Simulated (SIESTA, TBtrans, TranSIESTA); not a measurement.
# Green-function transport: 7 atomic layers of ZnS(001), S-terminated, between Pt(100) leads (relaxed at zero bias, lead layers held), part 2 of 4

A study of how the conductance of 7 atomic layers of ZnS(001), S-terminated, between Pt(100) leads (relaxed at zero bias, lead layers held) changes with the level of theory. The current runs along the third cell vector; the first and last atoms are layers of the leads.

SIESTA 5.4.2, TranSIESTA 5.4.2 and TBtrans 5.4.2; PBE, numerical atomic orbitals (DZP), PseudoDojo norm-conserving files converted to PSML; other levels are named step by step (the session's first sound run).

So far. Step 2 (Relaxing the channel): The path lists 7 of the run's 8 geometries; the energy of the last one is missing from the table. From the first geometry to the last the energy changes by -0.235 eV. Step 3 (Bulk run of the lead): SIESTA lists orbital radii in bohr. The longest on the lead's atoms, 6.39 bohr, is 3.38 Å, so two such orbitals overlap up to 6.77 Å; the nearest atoms of layers two apart are 10.12 Å apart.

## (4) Self-consistent junction, 0 V

This step: PBE, numerical atomic orbitals (DZP), PseudoDojo norm-conserving files converted to PSML; open system by non-equilibrium Green functions (TranSIESTA 5.4.2).

System of this step: 7 atomic layers of ZnS(001), S-terminated, between Pt(100) leads as built, then relaxed. The cell holds 33 atoms: 26 Pt, 4 S and 3 Zn. Cell: a = 3.970 Å, b = 3.970 Å, c = 34.780 Å, α = 90.0°, β = 90.0°, γ = 90.0°. Regions: left electrode layer, 8 atoms (8 Pt); scattering region, 17 atoms (10 Pt, 4 S and 3 Zn); right electrode layer, 8 atoms (8 Pt). The structure's axis is c.

The scattering region is made self-consistent with the leads attached; the density comes from a contour in the complex plane, and the charge is free to flow in or out.

Input file DEV.fdf:

```
SystemLabel DEV
NumberOfAtoms 33
NumberOfSpecies 3
%block ChemicalSpeciesLabel
  1 78 Pt
  2 16 S
  3 30 Zn
%endblock ChemicalSpeciesLabel
LatticeConstant 1.0 Ang
%block LatticeVectors
  3.970000 0.000000 0.000000
  0.000000 3.970000 0.000000
  0.000000 0.000000 34.779599
%endblock LatticeVectors
AtomicCoordinatesFormat Ang
%block AtomicCoordinatesAndAtomicSpecies
  0.000000 0.000000 0.992500 1
  1.985000 1.985000 0.992500 1
  1.985000 0.000000 2.977500 1
  0.000000 1.985000 2.977500 1
  0.000000 0.000000 4.962500 1
  1.985000 1.985000 4.962500 1
  1.985000 0.000000 6.947500 1
  0.000000 1.985000 6.947500 1
  0.000000 0.000000 8.958970 1
  1.985000 1.985000 8.876863 1
  1.985000 -0.000000 10.823187 1
  0.000000 1.985000 11.080063 1
  0.000000 0.000000 12.488343 2
  1.985000 0.000000 13.787799 3
  1.985000 1.985000 15.089979 2
  0.000000 1.985000 16.397252 3
  0.000000 0.000000 17.704935 2
  1.985000 -0.000000 19.012084 3
  1.985000 1.985000 20.312174 2
  1.985000 -0.000000 21.983158 1
  -0.000000 1.985000 21.719529 1
  -0.000000 -0.000000 23.934077 1
  1.985000 1.985000 23.849297 1
  1.985000 -0.000000 25.850881 1
  0.000000 1.985000 25.874756 1
  0.000000 0.000000 27.832099 1
  1.985000 1.985000 27.832099 1
  1.985000 0.000000 29.817099 1
  0.000000 1.985000 29.817099 1
  0.000000 0.000000 31.802099 1
  1.985000 1.985000 31.802099 1
  1.985000 0.000000 33.787099 1
  0.000000 1.985000 33.787099 1
%endblock AtomicCoordinatesAndAtomicSpecies
XC.Functional GGA
XC.Authors PBE
PAO.BasisSize DZP
PAO.EnergyShift 0.01 Ry
PAO.SplitNorm 0.15
Mesh.Cutoff 300 Ry
ElectronicTemperature 300 K
Spin non-polarized
MaxSCFIterations 200
SCF.MustConverge true
SCF.DM.Tolerance 0.002
SCF.H.Tolerance 0.03 eV
TS.SCF.DM.Tolerance 0.0001
TS.SCF.H.Tolerance 2.205e-04 Ry
SCF.Mixer.Method Pulay
SCF.Mixer.Weight 0.05
SCF.Mixer.History 10
WriteMullikenPop 1
%block kgrid.MonkhorstPack
  8 0 0 0.0
  0 8 0 0.0
  0 0 2 0.0
%endblock kgrid.MonkhorstPack
%block TS.Elecs
  Left
  Right
%endblock TS.Elecs
%block TS.Elec.Left
  HS ELEC.TSHS
  DM-init bulk
  chemical-potential Left
  semi-inf-direction -A3
  electrode-position 1
  bulk true
  Eta 0.0001 eV
  Out-of-core true
  tbt.Out-of-core false
%endblock TS.Elec.Left
%block TS.Elec.Right
  HS ELEC.TSHS
  DM-init bulk
  chemical-potential Right
  semi-inf-direction +A3
  electrode-position end -1
  bulk true
  Eta 0.0001 eV
  Out-of-core true
  tbt.Out-of-core false
%endblock TS.Elec.Right
%block TS.ChemPots
  Left
  Right
%endblock TS.ChemPots
%block TS.ChemPot.Left
  mu V/2
  contour.eq
    begin
      C-Left
      T-Left
    end
%endblock TS.ChemPot.Left
%block TS.Contour.C-Left
  part circle
  from -150.0 eV + V/2 to -10 kT + V/2
  points 40
  method g-legendre
%endblock TS.Contour.C-Left
%block TS.Contour.T-Left
  part tail
  from prev to inf
  points 10
  method g-fermi
%endblock TS.Contour.T-Left
%block TS.ChemPot.Right
  mu -V/2
  contour.eq
    begin
      C-Right
      T-Right
    end
%endblock TS.ChemPot.Right
%block TS.Contour.C-Right
  part circle
  from -150.0 eV - V/2 to -10 kT - V/2
  points 40
  method g-legendre
%endblock TS.Contour.C-Right
%block TS.Contour.T-Right
  part tail
  from prev to inf
  points 10
  method g-fermi
%endblock TS.Contour.T-Right
TS.Elecs.Neglect.Principal true
TS.Contours.Eq.Pole 2.5 eV
%block TS.Contours.nEq
  neq
%endblock TS.Contours.nEq
%block TS.Contour.nEq.neq
  part line
  from -|V|/2 - 5 kT to |V|/2 + 5 kT
  delta 0.02 eV
  method mid-rule
%endblock TS.Contour.nEq.neq
Diag.ParallelOverK true
SaveElectrostaticPotential true
DM.UseSaveDM true
SolutionMethod transiesta
TS.Voltage 0 eV
TS.SCF.dQ.Converge false
TS.Contours.nEq.Eta 0.005 eV
```

Launch:

```sh
> OMP_NUM_THREADS=1 mpirun -n 4 siesta DEV.fdf > dzp.scf0.out
```

The log of the run:

```text
[set-up: chosen lines alone; mixer, timer, moment and ruler lines and repeats of a warning are left out throughout]
                           *  WELCOME TO SIESTA  *
reinit: Reading from file DEV.fdf
reinit: System Label: DEV
Semicore shell(s) with  8 electrons included in the valence for Pt
Semicore shell(s) with  8 electrons included in the valence for Zn
# WARNING: This information might be incomplete!
siesta: System type = bulk
initatomlists: Number of atoms, orbitals, and projectors:     33   603   958
redata: Spin configuration                          = none
redata: Mesh Cutoff                                 =   300.0000 Ry
redata: Max. number of SCF Iter                     =      200
Total number of electrons:   552.000000
siesta: k-grid: Number of k-points = 77
Electrode: Left has very few k-points in the semi-infinite direction, at least 20 is recommended.
ts: Voltage                                         =    0.0000 Volts
ts: Electronic temperature                          =  300.000000 K
ts: Solution method                                 =    BTD
ts:           >> Electrodes <<
ts: >> Left
ts:   Semi-infinite direction for electrode         = negative wrt. E3
ts:   Chemical shift                                =    0.000000 eV
ts:   Electronic temperature                        =  300.000000 K
ts:   Bulk H, S in electrode region                 =    T
ts: >> Right
ts:   Semi-infinite direction for electrode         = positive wrt. E3
ts:   Chemical shift                                =    0.000000 eV
ts:   Electronic temperature                        =  300.000000 K
ts:   Bulk H, S in electrode region                 =    T
ts:            >> Residual contour <<
ts:    Number of poles                              =   16
ts:          >> Equilibrium contour <<
 Left principal cell is perfect!
 Right principal cell is perfect!
Attempting to read DM, EDM from TSDE file... Failed...
Attempting to read DM from file... Failed...
transiesta: Initialization run using siesta
InitMesh: MESH = 48 x 48 x 384 = 884736
InitMesh: Mesh cutoff (required, used) =   300.000   336.911 Ry
[...]
iscf     Eharris(eV)        E_KS(eV)     FreeEng(eV)     dDmax    Ef(eV) dHmax(eV)
   scf:    1  -110106.570656  -110446.613194  -110446.716603  1.094801  0.414868 83.811712
   scf:    2   -93676.553840  -105200.237685  -105200.330598  0.908892  2.088252934.351419
   scf:    3  -112020.953606  -110311.756951  -110311.847677  0.841376  0.291391200.872210
   scf:    4  -110331.801627  -110335.471223  -110335.560580  0.075991  0.238256185.851125
   scf:    5  -110449.292299  -110440.717499  -110440.807664  0.145840  0.086038145.275245
   scf:    6  -110547.453626  -110561.463068  -110561.560590  0.202513 -0.213819 21.870989
   scf:    7  -110546.140735  -110566.534661  -110566.635729  0.138538 -0.518651 32.964255
   scf:    8  -110606.937893  -110596.087680  -110596.193013  0.168223 -1.071720 39.385258
   scf:    9  -110594.346998  -110602.394550  -110602.506197  0.171198 -1.841782 23.684014
   scf:   10  -110623.285591  -110613.891279  -110614.004183  0.071548 -2.121979 18.758551
   scf:   11  -110626.493754  -110621.002128  -110621.118103  0.065480 -2.398744 12.966510
   scf:   12  -110624.253513  -110624.383865  -110624.502871  0.061389 -2.610088 10.837754
   scf:   13  -110625.404875  -110625.169876  -110625.289133  0.023377 -2.712441  2.017740
   scf:   14  -110625.191531  -110625.189827  -110625.309198  0.004931 -2.698909  2.785116
   scf:   15  -110625.102306  -110625.188508  -110625.308054  0.012875 -2.745229  2.127511
   scf:   16  -110625.225939  -110625.226310  -110625.346360  0.010453 -2.747591  0.390778
   scf:   17  -110625.234458  -110625.232394  -110625.352618  0.003776 -2.737257  0.793073
   scf:   18  -110625.237198  -110625.235334  -110625.355722  0.002867 -2.741591  0.468599
   scf:   19  -110625.237325  -110625.237293  -110625.357793  0.002179 -2.746395  0.174802
   scf:   20  -110625.239398  -110625.238493  -110625.359098  0.002212 -2.744868  0.060844
   scf:   21  -110625.240127  -110625.239413  -110625.360198  0.003628 -2.744134  0.059988
   scf:   22  -110625.239811  -110625.239646  -110625.360580  0.002650 -2.746417  0.052433
   scf:   23  -110625.239691  -110625.239677  -110625.360656  0.000791 -2.746880  0.062554
   scf:   24  -110625.239643  -110625.239683  -110625.360684  0.000483 -2.748072  0.051555
[... further lines left out ...]
ts-q:   262.762   142.615     1.291   142.615     1.362  0.293E-01
ts-scf:   19  -130255.158755  -130253.732072  -130253.732072  0.003808 -2.748189  0.222061
ts-q:   262.737   142.615     1.283   142.615     1.352 -0.129E-01
ts-scf:   20  -130253.466377  -130253.618609  -130253.618609  0.008964 -2.748189  0.352628
ts-q:   262.747   142.615     1.288   142.615     1.366  0.155E-01
ts-scf:   21  -130254.888738  -130254.246551  -130254.246551  0.003744 -2.748189  0.267613
ts-q:   262.741   142.615     1.288   142.615     1.360  0.395E-02
ts-scf:   22  -130254.039477  -130254.148426  -130254.148426  0.003073 -2.748189  0.118983
ts-q:   262.743   142.615     1.287   142.615     1.362  0.660E-02
ts-scf:   23  -130254.304824  -130254.225855  -130254.225855  0.000836 -2.748189  0.045635
ts-q:   262.743   142.615     1.288   142.615     1.362  0.794E-02
ts-scf:   24  -130254.318758  -130254.271840  -130254.271840  0.000793 -2.748189  0.007815
ts-q:   262.744   142.615     1.288   142.615     1.362  0.850E-02
ts-scf:   25  -130254.254828  -130254.263136  -130254.263136  0.000319 -2.748189  0.009883
ts-q:   262.744   142.615     1.288   142.615     1.362  0.838E-02
ts-scf:   26  -130254.238461  -130254.250840  -130254.250840  0.000133 -2.748189  0.008762
ts-q:   262.743   142.615     1.288   142.615     1.363  0.829E-02
ts-scf:   27  -130254.236455  -130254.243680  -130254.243680  0.000360 -2.748189  0.009337
ts-q:   262.743   142.615     1.288   142.615     1.362  0.818E-02
ts-scf:   28  -130254.176435  -130254.210097  -130254.210097  0.000186 -2.748189  0.005696
ts-q:   262.744   142.615     1.288   142.615     1.362  0.813E-02
ts-scf:   29  -130254.181374  -130254.195754  -130254.195754  0.000140 -2.748189  0.003398
ts-q:   262.743   142.615     1.288   142.615     1.362  0.808E-02
ts-scf:   30  -130254.200300  -130254.198045  -130254.198045  0.000087 -2.748189  0.001309
SCF Convergence by DM+H criterion
max |DM_out - DM_in|         :     0.0000866836
max |H_out - H_in|      (eV) :     0.0013090181
     Q(TS) - Q(dev)          :     0.0080834441
SCF cycle converged after 30 iterations
[...]
siesta: E_KS(eV) =          -110623.9214
[...]
Max    3.048629    constrained
[...]
Max    3.048629    constrained
[...]
transiesta: Charge distribution, target =    552.00000
Total charge                  [Q]  :    552.00808
Device                        [D]  :    262.74344
Left                          [E1] :   142.61487
Left                 / device [C1] :     1.28761
Right                         [E2] :   142.61487
Right                / device [C2] :     1.36216
Other                         [O]  :      1.38513
Excess charge                [dQ]  :  8.08344E-03
[...]
siesta: Final energy (eV):
siesta:  Band Struct. =  -18403.792886
siesta:       Kinetic =   34330.296805
siesta:       Hartree =   76016.844377
siesta:         Edftu =       0.000000
siesta:       Eso     =       0.000000
siesta:    Ext. field =       0.000000
siesta:         Exch. =  -17839.094804
siesta:         Corr. =   -1147.134689
siesta:     Bulk bias =       0.000000
siesta:   Exch.-corr. =  -18986.229493
siesta:  Ion-electron = -190319.761450
siesta:       Ion-ion =  -11665.071629
siesta:       Ekinion =       0.000000
siesta: D3 dispersion =       0.000000
siesta:         Total = -110623.921389
ts:         E-dN  =       0.000000
ts:     Band Stru =   -8872.208572
ts:       Kinetic =   18147.026402
ts:      Ion-elec = -193766.767702
ts:         Total = -130254.198045
siesta:         Fermi =      -2.748189
[...]
WARNING: BASIS_ENTHALPY and BASIS_HARRIS_ENTHALPY files are deprecated. They will be removed in future releases.
[...]
Job completed
Job completed
```

Wall time 20 min (4 MPI ranks of Arm Neoverse V1, shared host); peak memory 1.4 GiB.

This step gave:

```yaml
orbitals: 603
excess_charge_of_the_open_region: 0.00808 e
```

The open region is not held to a fixed charge; it ends 0.0081 electron over neutrality, which is small.

## (5) Transmission at zero bias

This step: PBE, numerical atomic orbitals (DZP), PseudoDojo norm-conserving files converted to PSML; open system by non-equilibrium Green functions (TBtrans 5.4.2).

T(E) comes from the Green function of the saved Hamiltonian with both leads attached, energy by energy.

Input file TBT.fdf:

```
TS.Voltage 0 eV
%block TBT.k
  14 0 0 0.0
  0 14 0 0.0
  0 0 1 0.0
%endblock TBT.k
%block TBT.Contour.line
  from -0.62 eV to 0.62 eV
  delta 0.04 eV
  method mid-rule
%endblock TBT.Contour.line
TBT.T.Bulk true
TBT.DOS.Gf true
TBT.T.Eig 0
TBT.Elecs.Eta 0.0001 eV
%include DEV.fdf
```

Launch:

```sh
> OMP_NUM_THREADS=1 mpirun -n 4 tbtrans TBT.fdf > dzp.tbt0.out
```

The log of the run:

```text
[set-up: chosen lines alone; mixer, timer, moment and ruler lines and repeats of a warning are left out throughout]
                           *  WELCOME TO TBtrans  *
reinit: Reading from file TBT.fdf
reinit: System Label: DEV
tbt: Number of transport k-points = 100
tbt: Electronic temperature (reference)             =  300.0000 K
tbt: No applied bias
tbt:           >> Electrodes <<
tbt: >> Left
tbt:   Chemical shift                               =    0.000000 eV
tbt:   Electronic temperature                       =  300.000000 K
tbt:   Electrode self-energy imaginary Eta          =  0.1000E-03 eV
tbt: >> Right
tbt:   Chemical shift                               =    0.000000 eV
tbt:   Electronic temperature                       =  300.000000 K
tbt:   Electrode self-energy imaginary Eta          =  0.1000E-03 eV
ts:              >> TBtrans contour <<
 Left principal cell is perfect!
 Right principal cell is perfect!
Region (17): [A]-device
  [ 9 -- 25 ]
  [ 1 -- 8 ]
  [ 9 -- 14 ]
  [ 26 -- 33 ]
  [ 19 -- 25 ]
Region (4): [TRI] device region
tbt: [memory] sum of electrode and sparse: 11.935 MB
tbt: Estimated file size of DEV.TBT.nc: 7.176 MB
[...]
Currents (ensure entire Fermi function window):
Left -> Right, V [V] / I [A]:  0.00000     V /  0.00000     A
Left -> Right, V [V] / P [W]:  0.00000     V /  0.00000     W
```

It took 5.8 min on 4 MPI ranks; peak memory 0.21 GiB.

This step gave:

```
transmission at the Fermi level : 0.03471
open channels of the lead       : 4.118
conductance                     : 0.03831 G₀
conductance per area            : 1.88e13 S/m²
```

One spin. Transmission against energy, zero at the Fermi level:

| energy (eV) | transmission |
| --- | --- |
| -0.600 | 0.0149 |
| -0.560 | 0.0152 |
| -0.480 | 0.0165 |
| -0.440 | 0.0167 |
| -0.360 | 0.0177 |
| -0.320 | 0.0255 |
| -0.240 | 0.0336 |
| -0.200 | 0.0424 |
| -0.160 | 0.0405 |
| -0.120 | 0.0571 |
| -0.080 | 0.0524 |
| -0.040 | 0.0358 |
| 0.000 | 0.0347 |
| 0.040 | 0.0349 |
| 0.080 | 0.0517 |
| 0.120 | 0.0578 |
| 0.160 | 0.0531 |
| 0.200 | 0.0365 |
| 0.240 | 0.0390 |
| 0.320 | 0.0640 |
| 0.360 | 0.0443 |
| 0.400 | 0.0534 |
| 0.440 | 0.0253 |
| 0.480 | 0.0506 |
| 0.560 | 0.0271 |
| 0.600 | 0.0263 |

At the mean Fermi level; k in fractions of b1, b2. Transmission by k, the first 40 of 100 rows:

| k1 | k2 | weight | t |
| --- | --- | --- | --- |
| -0.4286 | 0 | 0.0102 | 0.007023 |
| -0.3571 | 0 | 0.0102 | 0.009964 |
| -0.2857 | 0 | 0.0102 | 0.02388 |
| -0.2143 | 0 | 0.0102 | 0.08043 |
| -0.1429 | 0 | 0.0102 | 0.304 |
| -0.07143 | 0 | 0.0102 | 0.1883 |
| 0 | 0 | 0.005102 | 0.1668 |
| 0.5 | 0 | 0.005102 | 0.006009 |
| -0.4286 | 0.07143 | 0.0102 | 0.01598 |
| -0.3571 | 0.07143 | 0.0102 | 0.01405 |
| -0.2857 | 0.07143 | 0.0102 | 0.01012 |
| -0.2143 | 0.07143 | 0.0102 | 0.1377 |
| -0.1429 | 0.07143 | 0.0102 | 0.01133 |
| -0.07143 | 0.07143 | 0.0102 | 0.08947 |
| 0 | 0.07143 | 0.0102 | 0.1927 |
| 0.07143 | 0.07143 | 0.0102 | 0.08947 |
| 0.1429 | 0.07143 | 0.0102 | 0.01133 |
| 0.2143 | 0.07143 | 0.0102 | 0.1377 |
| 0.2857 | 0.07143 | 0.0102 | 0.01012 |
| 0.3571 | 0.07143 | 0.0102 | 0.01405 |
| 0.4286 | 0.07143 | 0.0102 | 0.01598 |
| 0.5 | 0.07143 | 0.0102 | 0.01537 |
| -0.4286 | 0.1429 | 0.0102 | 0.006639 |
| -0.3571 | 0.1429 | 0.0102 | 0.001999 |
| -0.2857 | 0.1429 | 0.0102 | 0.007723 |
| -0.2143 | 0.1429 | 0.0102 | 0.02494 |
| -0.1429 | 0.1429 | 0.0102 | 0.1828 |
| -0.07143 | 0.1429 | 0.0102 | 0.002463 |
| 0 | 0.1429 | 0.0102 | 0.2961 |
| 0.07143 | 0.1429 | 0.0102 | 0.002463 |
| 0.1429 | 0.1429 | 0.0102 | 0.1828 |
| 0.2143 | 0.1429 | 0.0102 | 0.02494 |
| 0.2857 | 0.1429 | 0.0102 | 0.007723 |
| 0.3571 | 0.1429 | 0.0102 | 0.001999 |
| 0.4286 | 0.1429 | 0.0102 | 0.006639 |
| 0.5 | 0.1429 | 0.0102 | 0.009279 |
| -0.4286 | 0.2143 | 0.0102 | 0.04667 |
| -0.3571 | 0.2143 | 0.0102 | 0.003478 |
| -0.2857 | 0.2143 | 0.0102 | 0.01174 |
| -0.2143 | 0.2143 | 0.0102 | 0.01735 |

Mulliken DOS an atom, one spin over height of the atomic layer and energy from the Fermi level.

Ten even steps from '_' (0.01 states/eV) to '@' (3.96 states/eV), each cell a mean:
```
________________________
________________________
________________________
....______________..____
....__________________::
....______________......
....______________......
....______________......
::..______________....::
::..______________..::::
::..______________..::::
::..______________..::::
::..______________--++**
::..______________==%%@@
::..______________..::--
::..______________..::::
::..______________..::::
::..______________......
::..______________......
::..______________......
::..______________......
::..______________......
```
Columns: height of the atomic layer (Å) from 8.92 to 25.9 (not evenly spaced); rows upwards: energy from the Fermi level (eV) from -0.6 to 0.6.

One spin. The open channels of the lead by energy, zero at the Fermi level:

energy (eV), open channels of the lead and a bar from the least value:
```
   -0.600       4.26 #######################
   -0.560       4.46 #########################
   -0.520       4.26 #######################
   -0.480       4.26 #######################
   -0.440       4.26 #######################
   -0.400       4.26 #######################
   -0.360       4.38 ########################
   -0.320       4.53 ##########################
   -0.280       4.67 ###########################
   -0.240       4.79 ############################
   -0.200       5.02 ##############################
   -0.160       4.99 ##############################
   -0.120       4.89 #############################
   -0.080       4.75 ############################
   -0.040       4.44 #########################
    0.000       4.12 ######################
    0.040       3.74 ###################
    0.080       3.53 #################
    0.120       3.07 #############
    0.160       2.80 ###########
    0.200       2.47 ########
    0.240       2.45 ########
    0.280       2.37 #######
    0.320       2.37 #######
    0.360       1.88 ###
    0.400       1.86 ##
    0.440       1.87 ###
    0.480       1.58 
    0.520       1.58 
    0.560       1.58 
    0.600       1.62
```

One spin; device region. The density of states, device by energy, zero at the Fermi level; read off at these points:

```csv
energy (eV),"density of states, device (states/eV)"
-0.600,7.32
-0.560,7.06
-0.520,7.02
-0.480,7.49
-0.440,7.42
-0.400,7.74
-0.360,7.80
-0.320,8.41
-0.280,9.11
-0.240,9.69
-0.200,10.7
-0.160,10.5
-0.120,36.4
-0.080,9.98
-0.040,9.20
0.000,10.3
0.040,8.50
0.080,9.03
0.120,9.81
0.160,7.61
0.200,6.51
0.240,6.30
0.280,5.64
0.320,5.72
0.360,5.86
0.400,7.87
0.440,3.15
0.480,3.43
0.520,3.1
0.560,2.66
0.600,2.21
```

The conductance is 0.0383 G0. That is a thermal mean; T at the Fermi level itself gives 0.0347 G0, and T(E) is not smooth near it. By hand: With G0 = 2e²/h = 77.48 µS, G = 0.0383 × 77.48 µS = 2.97 µS, a resistance of 337 kΩ a cell. Per area that is a resistance of 0.0531 Ω µm². The largest transmission lies at k = (-0.14, 0.00), 0.30.

(Continued in part 3 of 4.)

[Logs are printed without paths, hosts, clocks, repeated set-up lines and the standing remarks that a program may print on its own settings, such as how far it seeks lower states.]

[Hosts, paths, dates, database ids (printed as entryN), source tags and the programs' standing remarks are cut or masked in the printed files.]

[The hand estimate by Mott's formula is printed only where it lies within 25 % of the full integral.]
